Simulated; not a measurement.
**1T-MnSeTe monolayer in a perpendicular field**

Aim: how the 1T-MnSeTe monolayer screens a field along its normal, and what the field does to its bands. A positive field points along +c.

Program: an electronic-structure code. Level of theory: plane-wave DFT, PBE-D3(BJ), built-in PAW (set soft_1); PAW set soft_1. Results are calculated unless marked as measured.

## 1. Starting point

The cell holds 3 atoms: 1 Te, 1 Mn and 1 Se. Cell: a = 3.637 Å, b = 3.637 Å, c = 36.820 Å, α = 90.0°, β = 90.0°, γ = 120.0°. Vacuum lies along c.

## 2. Relaxation

The starting cell is a guess, so the in-plane lattice and the atoms are relaxed first, with the slab cut off from its images along the normal.

File input.yaml:

```yaml
crystal:
  lattice:
    - [3.6372765, 0.0, 0.0]
    - [-1.81863825, 3.1499738496, 0.0]
    - [0.0, 0.0, 36.8202573317]
  atoms:
    - { symbol: Te, position: [0.6666666667, 0.3333333333, 0.4603444198] }
    - { symbol: Mn, position: [0.0, 0.0, 0.5042872039], spin: 4.0 }
    - { symbol: Se, position: [0.3333333333, 0.6666666667, 0.5396555802] }
  periodic: [true, true, false]
magnetization:
  spin_polarized: true
kpoints:
  mp_grid: { grid: [12, 12, 1] }
hamiltonian:
  xc: pbe
  dispersion: d3bj
  pseudopotentials: { kind: paw, paw: { folder: soft_1 } }
scf:
  occupations: { method: fermi_dirac, width: 0.05 }
  convergence: { dr2_threshold: 1.0e-09 }
relax:
  f_tol: 0.004
  max_steps: 90
  cell: {}
output:
  write_potential: true
  write_density: true
  volumetric_format: npy
```

The run is started by

```
$ dft run input.yaml --threads 2 --pin off --max-ram 3072MiB --backend cpu --events-out ev --progress --plain --runs-dir out
```

Numbers of over 12 decimals in the logs are rounded to 6 here.

The log of the run:

```text
Warning: relax.cell: scf.convergence.dr2_threshold = 1e-9 eV is looser than the 1.7971276551e-10 eV advised for a relaxation that steers and ends on the stress (1e-10 eV for each atom of the cell: 3, times the square of relax.cell.stress_2d_tol = 0.05 N/m over 12.9 Å (the atoms' height at the walk's start and 5 Å past either face), 3.870e-2 GPa, over a crystal's default 0.05). What an SCF threshold leaves in a stress goes as its square root, and in the free energy as the threshold itself, and one threshold admits the most on a small cell: [figures from the program's tests cut] Set scf.convergence.dr2_threshold to 1.7971276551e-10 eV or tighter. [rest of the remark cut]
Engine: dft, aarch64-unknown-linux-gnu
Pseudopotentials: kind: paw
Pseudopotential: Te, paw, valence charge 16, recommended cutoff 420 eV (normal), soft_1/Te.paw
Pseudopotential: Mn, paw, valence charge 15, recommended cutoff 420 eV (normal), soft_1/Mn.paw
Pseudopotential: Se, paw, valence charge 16, recommended cutoff 420 eV (normal), soft_1/Se.paw
Functional definition: PBE
  parameter kappa = 0.804
  parameter beta = 0.066725
  exchange = pbe_x(kappa = kappa, mu = beta*pi^2/3)
  correlation = pbe_c(beta = beta)
Crystal: 3 atoms, lattice volume = 421.862 Å³
Basis set: ecut = 420 eV, 8127 PW (Γ), exchange–correlation on 50×50×500 points (8 copies of the dense FFT grid, shifted against one another)
Bands: 31, of which v1, the nominal top of the filled ones, is band 24 counted from 1 (23 counted from 0)
Symmetry: 6 space group operations
Space group: P3m1 (ITA 156), of the structure as read, at distance tolerance 7.5e-5 Å
Magnetic group: BNS 156.49 (UNI 1279), of the structure as read, at distance tolerance 7.5e-5 Å
k-points: 19 of 144 (time reversal used)
Non-local potential: Te, projectors of the file, l = 0: 2, l = 1: 2, l = 2: 2, l = 3: 1
Non-local potential: Mn, projectors of the file, l = 0: 3, l = 1: 2, l = 2: 3, l = 3: 1
Non-local potential: Se, projectors of the file, l = 0: 2, l = 1: 2, l = 2: 3, l = 3: 1
PAW form: soft (Blöchl's): semilocal exchange-correlation on the pseudo side does not see the compensation charge
PAW one-centre angular grid: Te, 590 points (default); XC on 64 Gauss nodes
PAW one-centre angular grid: Mn, 590 points (default); XC on 64 Gauss nodes
PAW one-centre angular grid: Se, 590 points (default); XC on 64 Gauss nodes
Initial density: superposition of atomic densities (neutral atoms: chi_scale 0, normalization atom)
Starting moments: Σ|m| = 4 μB on 1 of 3 sites
Initial wavefunctions: pseudopotential atomic-orbital guess
Functional: x = pbe(κ = 0.804, μ = 0.219515), c = pbe(β = 0.066725)
SCF iter   1: F=—  HF=-16349.384062 eV  |F-HF|=—  |Δ(HF+E_count)|=         —  Δρ=9.34e-3 (↑9.34e-3 ↓8.08e-3)  dr2=1.58e0  dr2_m=1.87e-1  M=3.112 μB ∫|m|=3.976 μB  β_m=0.30  ethr=3.10e-3  ⟨swp⟩=18.3  Hψ=9169  notcnv=0
Mixer restart at iter 1: flushing history
preconditioner: auto → LDOS  [metal: Δε(μ)=0.081 eV  Ē_g=9.062 eV  σ=0.050 eV  W_gap=0.34  n_scr=22 (ndim 8)  ℏωp=7.9 eV  f_vac=0.806  D(μ)=1.00/eV (n_scr^D=6)]
spin=Collinear: LDOS preconditioning applied to the charge; magnetization (m = ρ↑ − ρ↓) channel mixes plain (no charge-response kernel on spin).
SCF iter   2: F=—  HF=-16349.434033 eV  |F-HF|=—  |Δ(HF+E_count)|=   5.00e-2  Δρ=6.46e-3 (↑6.46e-3 ↓6.18e-3)  dr2=5.24e-1  dr2_m=1.10e-1  M=3.100 μB ∫|m|=3.922 μB  β_m=0.54  ethr=3.10e-3  ⟨swp⟩=2.8  Hψ=1972  notcnv=0  defer=79
preconditioner: auto → Resta (q_TF=auto, 1.893 Å⁻¹)  ε∞=1.8  [insulator: Δε(μ)=0.120 eV  Ē_g=8.875 eV  σ=0.050 eV  W_gap=0.50  n_scr=22 (ndim 8)  ℏωp=7.9 eV  f_vac=0.808  D(μ)=0.89/eV (n_scr^D=6)  ε∞_Penn≈1.8  vacuum switching on, ρ_ref=5.7e-3 e/Å³]
spin=Collinear: Resta preconditioning applied to the charge; magnetization (m = ρ↑ − ρ↓) channel mixes plain (no charge-response kernel on spin).
SCF iter   3: F=—  HF=-16349.652203 eV  |F-HF|=—  |Δ(HF+E_count)|=   2.18e-1  Δρ=4.32e-3 (↑1.72e-3 ↓4.32e-3)  dr2=7.54e-2  dr2_m=3.23e-2  M=3.026 μB ∫|m|=3.750 μB  β_m=0.63  ethr=1.12e-3  ⟨swp⟩=3.9  Hψ=1977  notcnv=0  defer=79
SCF iter   4: F=—  HF=-16349.769035 eV  |F-HF|=—  |Δ(HF+E_count)|=         —  Δρ=6.94e-3 (↑6.94e-3 ↓4.24e-3)  dr2=1.56e-1  dr2_m=1.18e-1  M=2.899 μB ∫|m|=3.459 μB  β_m=0.63  ethr=1.60e-4  ⟨swp⟩=4.7  Hψ=3024  notcnv=0  defer=77
SCF iter   5: F=—  HF=-16349.729233 eV  |F-HF|=—  |Δ(HF+E_count)|=   3.98e-2  Δρ=2.50e-3 (↑2.50e-3 ↓1.19e-3)  dr2=1.19e-1  dr2_m=7.44e-3  M=2.875 μB ∫|m|=3.377 μB  β_m=0.70  ethr=1.60e-4  ⟨swp⟩=4.6  Hψ=2128  notcnv=0  defer=45
SCF iter   6: F=—  HF=-16349.737385 eV  |F-HF|=—  |Δ(HF+E_count)|=   8.15e-3  Δρ=1.18e-3 (↑9.10e-4 ↓1.18e-3)  dr2=1.17e-1  dr2_m=2.01e-3  M=2.882 μB ∫|m|=3.349 μB  β_m=0.60  ethr=1.60e-4  ⟨swp⟩=5.7  Hψ=2602  notcnv=0  defer=44
SCF iter   7: F=—  HF=-16349.744413 eV  |F-HF|=—  |Δ(HF+E_count)|=   7.03e-3  Δρ=1.28e-3 (↑1.28e-3 ↓8.26e-4)  dr2=1.79e-2  dr2_m=4.14e-4  M=2.867 μB ∫|m|=3.355 μB  β_m=0.46  ethr=1.60e-4  ⟨swp⟩=4.5  Hψ=2211  notcnv=0  defer=40
SCF iter   8: F=—  HF=-16349.741846 eV  |F-HF|=—  |Δ(HF+E_count)|=   2.57e-3  Δρ=4.06e-4 (↑1.63e-4 ↓4.06e-4)  dr2=1.84e-3  dr2_m=1.98e-4  M=2.867 μB ∫|m|=3.351 μB  β_m=0.63  ethr=3.80e-5  ⟨swp⟩=2.9  Hψ=1979  notcnv=0  defer=35
SCF iter   9: F=—  HF=-16349.742122 eV  |F-HF|=—  |Δ(HF+E_count)|=   2.76e-4  Δρ=8.04e-5 (↑7.65e-5 ↓8.04e-5)  dr2=1.49e-4  dr2_m=1.78e-5  M=2.861 μB ∫|m|=3.339 μB  β_m=0.65  ethr=3.93e-6  ⟨swp⟩=3.4  Hψ=2403  notcnv=0  defer=34
SCF iter  10: F=—  HF=-16349.742133 eV  |F-HF|=—  |Δ(HF+E_count)|=   1.18e-5  Δρ=1.95e-5 (↑1.22e-5 ↓1.95e-5)  dr2=2.56e-6  dr2_m=4.18e-7  M=2.859 μB ∫|m|=3.336 μB  β_m=0.67  ethr=3.18e-7  ⟨swp⟩=2.8  Hψ=2137  notcnv=0  defer=34
SCF iter  11: F=—  HF=-16349.742134 eV  |F-HF|=—  |Δ(HF+E_count)|=   6.66e-7  Δρ=8.01e-6 (↑8.01e-6 ↓6.85e-6)  dr2=7.30e-7  dr2_m=5.55e-8  M=2.859 μB ∫|m|=3.336 μB  β_m=0.75  ethr=5.44e-9  ⟨swp⟩=3.3  Hψ=2572  notcnv=0  defer=34
SCF iter  12: F=—  HF=-16349.742134 eV  |F-HF|=—  |Δ(HF+E_count)|=   1.04e-7  Δρ=2.17e-6 (↑1.32e-6 ↓2.17e-6)  dr2=4.51e-8  dr2_m=8.33e-9  M=2.859 μB ∫|m|=3.336 μB  β_m=0.74  ethr=1.55e-9  ⟨swp⟩=3.0  Hψ=1867  notcnv=0  defer=34
SCF iter  13: F=—  HF=-16349.742134 eV  |F-HF|=—  |Δ(HF+E_count)|=   1.37e-8  Δρ=1.19e-6 (↑5.32e-7 ↓1.19e-6)  dr2=3.30e-8  dr2_m=1.47e-9  M=2.858 μB ∫|m|=3.336 μB  β_m=0.66  ethr=9.59e-11  ⟨swp⟩=4.2  Hψ=2769  notcnv=0  defer=34
[...]
eigensolver tolerance schedule: the retry pair's looser diagonalisation over-reported the residual by 1508.95 of it (diagonalisation noise at 0.57 of the residual, at the tolerance the schedule requests for it); recorded, not acted on — ethr = c·dr2/N_el stays at c = 1.0e-1
spin=Collinear: LDOS preconditioning applied to the charge; magnetization (m = ρ↑ − ρ↓) channel mixes plain (no charge-response kernel on spin).
SCF iter   2: F=—  HF=-16349.907238 eV  |F-HF|=—  |Δ(HF+E_count)|=   2.80e-5  Δρ=5.01e-6 (↑5.01e-6 ↓2.11e-6)  dr2=1.47e-7  dr2_m=1.26e-8  M=2.945 μB ∫|m|=3.507 μB  β_m=0.45  ethr=4.94e-10  ⟨swp⟩=4.7  Hψ=3316  notcnv=0
SCF iter   3: F=—  HF=-16349.907238 eV  |F-HF|=—  |Δ(HF+E_count)|=   1.82e-8  Δρ=1.84e-6 (↑1.84e-6 ↓1.28e-6)  dr2=3.34e-8  dr2_m=9.93e-10  M=2.945 μB ∫|m|=3.507 μB  β_m=0.56  ethr=3.14e-10  ⟨swp⟩=3.3  Hψ=2341  notcnv=0
SCF iter   4: F=—  HF=-16349.907238 eV  |F-HF|=—  |Δ(HF+E_count)|=   3.63e-8  Δρ=5.39e-7 (↑5.39e-7 ↓3.05e-7)  dr2=1.95e-9  dr2_m=1.74e-10  M=2.945 μB ∫|m|=3.507 μB  β_m=0.59  ethr=7.12e-11  ⟨swp⟩=1.9  Hψ=1451  notcnv=0
iter 5 met the thresholds in force, and the SCF goes on: an eigenvalue changes by 4.12 meV, over its tolerance of 0.06 meV (output.eigenvalues, Limitations)
SCF iter   5: F=-16349.907238 eV  HF=-16349.907238 eV  |F-HF|=8.40e-9  |Δ(HF+E_count)|=   2.07e-8  Δρ=2.26e-7 (↑1.62e-7 ↓2.26e-7)  dr2=5.51e-10  dr2_m=1.78e-11  M=2.945 μB ∫|m|=3.507 μB  β_m=0.73  ethr=2.13e-12  ⟨swp⟩=14.6  Hψ=9313  notcnv=0
iter 6 met the thresholds in force, and the SCF goes on: an eigenvalue changes by 2.39 meV, over its tolerance of 0.06 meV (output.eigenvalues, Limitations)
SCF iter   6: F=-16349.907238 eV  HF=-16349.907238 eV  |F-HF|=7.59e-10  |Δ(HF+E_count)|=   7.27e-9  Δρ=1.69e-7 (↑1.66e-7 ↓1.69e-7)  dr2=6.17e-10  dr2_m=3.62e-13  M=2.945 μB ∫|m|=3.507 μB  β_m=1.00  ethr=1.17e-12  ⟨swp⟩=9.4  Hψ=7230  notcnv=0
Mixer restart at iter 6: flushing history
SCF iter   7: F=-16349.907238 eV  HF=-16349.907238 eV  |F-HF|=7.75e-10  |Δ(HF+E_count)|=   1.63e-9  Δρ=2.24e-7 (↑2.24e-7 ↓6.99e-8)  dr2=7.80e-10  dr2_m=2.47e-11  M=2.945 μB ∫|m|=3.507 μB  β_m=1.00  ethr=1.17e-12  ⟨swp⟩=2.1  Hψ=1990  notcnv=0  κ⁻¹=1.0e0(r=1)
SCF iter   8: F=-16349.907238 eV  HF=-16349.907238 eV  |F-HF|=1.11e-9  |Δ(HF+E_count)|=  4.73e-11  Δρ=1.08e-7 (↑1.08e-7 ↓1.05e-7)  dr2=1.20e-9  dr2_m=1.45e-12  M=2.945 μB ∫|m|=3.507 μB  β_m=1.00  ethr=1.17e-12  ⟨swp⟩=2.1  Hψ=1428  notcnv=0  κ⁻¹=6.6e-2(r=2)
SCF iter   9: F=-16349.907238 eV  HF=-16349.907238 eV  |F-HF|=5.64e-11  |Δ(HF+E_count)|=  4.37e-11  Δρ=1.63e-8 (↑1.63e-8 ↓1.05e-8)  dr2=8.20e-12  dr2_m=4.68e-14  M=2.945 μB ∫|m|=3.507 μB  ethr=1.17e-12  ⟨swp⟩=9.3  Hψ=7340  notcnv=0
WARN: dispersion: an atom stands within reach of a switch of its C6 between two reference coordination numbers of its element: through that C6 alone, e_disp changes by 0.025 eV or more while the distances to its neighbours run over a stretch of 0.05 Å that contains this geometry (sites counted from 0 in the run's list of atoms or, in a supercell that it derives, in that cell's: here a list of 3) — site 1 (Mn): coordination number 5.707 (about 5.50 to 5.91 with every neighbour 0.05 Å farther or nearer), switch near 5.763 between the references 1.641 (weight 0.98) and 9.885 (weight 0.02), e_disp changing by some 0.17 eV. [rest of the remark cut]
SCF 15 converged in 9 iterations: F = -16349.907238 eV  dr2 = 8.20e-12
relax step  15: F+E_penalty+E_count = -16349.90723769 eV  Δ(F+E_penalty+E_count) = +3.755e-4 eV  max|allowed force component| = 3.270e-3 eV/Å  Δτ_max = 0.0000 Å  P = -0.022 N/m  Ω = 417.157 Å³  fix = [c, alpha, beta]  reactions: c -0.000 N/m  stress off target by 2.16e-2 N/m on what of the cell is left free  SCF on the basis re-selected at this cell (its energy is not comparable with the rows above)  (9 SCF iters)
basis re-selected at this cell: Δ(F+E_penalty+E_count) = +3.755e-4 eV, ΔP = -0.004 N/m vs the last step (what re-selecting the basis moved, of the pressure what is left beyond the Pulay correction that the steps carried, after the strain that the cell walked since its last selection, with what the two solves' SCF thresholds leave and, on support functions, any second-order correction that the steps lacked; it is no m [...]
WARN: The output density's exchange-correlation potential varies sharply where the density is thin. Do not read a vacuum level from v_tot or v_xc, or from such a field of the output density. On a cell that repeats whose density bears no net charge and no dipole along the vacuum's axis use v_es (v_loc + v_h of the components); under efield.dipole_correction with no amplitude use v_es + v_field, which holds any externa [...]
SCF converged after 9 iterations
an eigenvalue changed by more than its tolerance at an iteration that met the thresholds in force, so the SCF went on 2 times, its first undamped step at iteration 6: the last check found none over its tolerance
Magnetization: 2.9447 μB (24.9724 up, 22.0276 down)
Absolute magnetization: 3.5071 μB (∫|ρ↑−ρ↓|, with the PAW one-centre terms)
Spin contamination: 0.1991 ħ² per cell (⟨S²⟩ above its minimum at these occupations)
Per-site moments (μB) at R_I (Å): [(-0.103230, 1.119256), (2.976672, 1.023876), (-0.063976, 1.023876)]
Free energy (F): -16349.907238 eV
Harris-Foulkes:  -16349.907238 eV  (|F-HF|=5.64e-11)
Internal energy: -16349.894509 eV  (E = F + TS)
E sigma→0 (E₀):  -16349.900873 eV
Entropy (-TS):   -0.012729 eV (-4.243 meV/atom)
Fermi energy:    -4.762188 eV
--- Per-component energies (eV) ---
  E_band       = -1613.856449
  E_kinetic    = 598.075597
  E_local      = -141376.662738  (includes V_loc(G=0)·N_el)
  E_nonlocal   = 170.800490
  E_hartree    = 70129.288181
  E_xc         = -315.351906
  E_vxc        = -329.953804  (∫ρ·V_xc dr)
  E_paw        = -8129.319000  (= ΣΔE_a)
  E_vpaw       = -934.692588  (= ΣTr[D̂ρ^β])
  E_aug_tail   = -0.000173  (compensation charges beyond the density's cutoff)
  E_ewald      = 62574.217918
  E_disp       = -0.942879  (pairwise vdW)
  E_smearing   = -0.012729  (= −TS)
  E_closure    = 0.000000  (closes the sum)
  Σ components = -16349.907238   (vs F -16349.907238, Δ=0.00e0)
--- Forces (eV/Å), atoms counted from 1 ---
  atom   1  Te     0.00000000    -0.00000000     0.00326978
  atom   2  Mn     0.00000000    -0.00000000    -0.00113201
  atom   3  Se     0.00000000    -0.00000000    -0.00213719
  max |Σ_I F_I| component: 5.73e-7 eV/Å
--- 2D stress c σ (N/m, compression-positive) ---
       -0.021554      -0.000000      -0.000000
        0.000000      -0.021554      -0.000000
       -0.000000      -0.000000      -0.000000
  P = ½ c Tr σ = -0.0216 N/m
--- Band table (eV; the first three rows and the last of 38) ---
  k-point 0 ↑: bands = [... 20 lower, -7.4613, -7.2852, -6.0104, -4.2474, -4.2474, -2.7362, -2.7362, -1.0651, ... 3 higher]
  k-point 1 ↑: bands = [... 20 lower, -7.4938, -7.2399, -5.9596, -4.6598, -4.3510, -3.2973, -2.8422, -0.9090, ... 3 higher]
  k-point 2 ↑: bands = [... 20 lower, -7.5670, -7.2456, -5.9666, -5.3580, -4.6557, -4.2464, -3.0547, -0.5548, ... 3 higher]
  k-point 18 ↓: bands = [... 20 lower, -7.0998, -7.0489, -4.0296, -3.8934, -3.8700, -3.3505, -2.7763, 0.1710, ... 3 higher]
  the weakly bound empty levels are not read free of the cell's end (no_gap_told)
--- Relaxed structure (14 steps of the walk, 12 accepted, 1 SCFs on fresh bases) ---
  F+E_penalty+E_count = -16349.90723769 eV   max|allowed force component| = 3.270e-3 eV/Å   (the final SCF, on the basis selected at the relaxed cell)
  cell:  # Å, volume = 417.1572 Å³
    - [3.616939, 0, 0]
    - [-1.808469, 3.132361, 0]
    - [0, 0, 36.8202573317]
  atoms:
    - { symbol: Te, position: [0.666667, 0.333333, 0.457914] }
    - { symbol: Mn, position: [1.4698238778349706e-19, 2.939647755669941e-19, 0.504967] }
    - { symbol: Se, position: [0.333333, 0.666667, 0.541406] }
```

Run time: 7.2 min. Hardware: 2 threads of Arm Neoverse V1, shared host; peak memory 0.86 GiB.

The steps of the relaxation:

```csv
step,energy less that of the first step (eV),largest force component (eV/Å),volume (Å³)
1,0.0000,0.5074,421.86
2,-0.1461,0.5481,419.97
3,-0.1181,2.8912,416.77
4,-0.1532,0.4341,422.33
5,-0.1578,0.7801,421.55
6,-0.1611,0.3007,420.85
7,-0.1640,0.1744,419.68
8,-0.1641,0.3479,416.91
9,-0.1651,0.0658,418.33
10,-0.1653,0.0431,418.07
11,-0.1654,0.0377,417.55
12,-0.1654,0.0320,417.22
13,-0.1655,0.0215,417.19
14,-0.1655,0.0035,417.16
15*,-0.1651,0.0033,417.16
```

Relaxation steps marked * repeat the geometry before them on a plane-wave basis chosen anew for their cell, so energy and pressure can jump there. Relaxation steps 3, 8 were tried and not accepted.

Forces are held to the 6 operations that the run works with; a distortion that breaks them can't arise in this run.

| cell as run | before | after | change |
| --- | --- | --- | --- |
| a (Å) | 3.637 | 3.617 | -0.6 % |
| b (Å) | 3.637 | 3.617 | -0.6 % |

The atoms that moved most (Å, along periodic axes as changes of fractional coordinates times the final cell, across vacuum about the mean position):

```
atom     dx     dy      dz  length
 Te1  0.000  0.000  -0.089   0.089
 Se3  0.000  0.000   0.064   0.064
 Mn2  0.000  0.000   0.025   0.025
```

The relaxed structure:

```xyz
3
Lattice="3.6169 0.0000 0.0000 -1.8085 3.1324 0.0000 0.0000 0.0000 36.8203" Properties=species:S:1:pos:R:3
Te    1.8085    1.0441   16.8605
Mn    0.0000    0.0000   18.5930
Se    0.0000    2.0882   19.9347
```

This step gave:

| Quantity | Value |
| --- | --- |
| energy at zero smearing | -16349.9009 eV |
| total moment | 2.945 μB |
| site moments | -0.1032, 2.977, -0.06398 μB |

Site moment by atom:

```
atom  site moment (μB)
 Te1             -0.10
 Mn2              2.98
 Se3             -0.06
```

The lattice constant a goes from 3.637 to 3.617 Å.

(Continued in part 2 of 2.)

[Logs are printed without paths, hosts, clocks, repeated set-up lines and the standing remarks that a program may print on its own settings, such as how far it seeks lower states.]

[Hosts, paths, dates, database ids (printed as entryN), source tags and the programs' standing remarks are cut or masked in the printed files.]

[Maps of the electrostatic potential energy from the program leave out the sawtooth potential of an applied field or a dipole correction, so their vacuum need not be flat; planar profiles and work functions include it.]
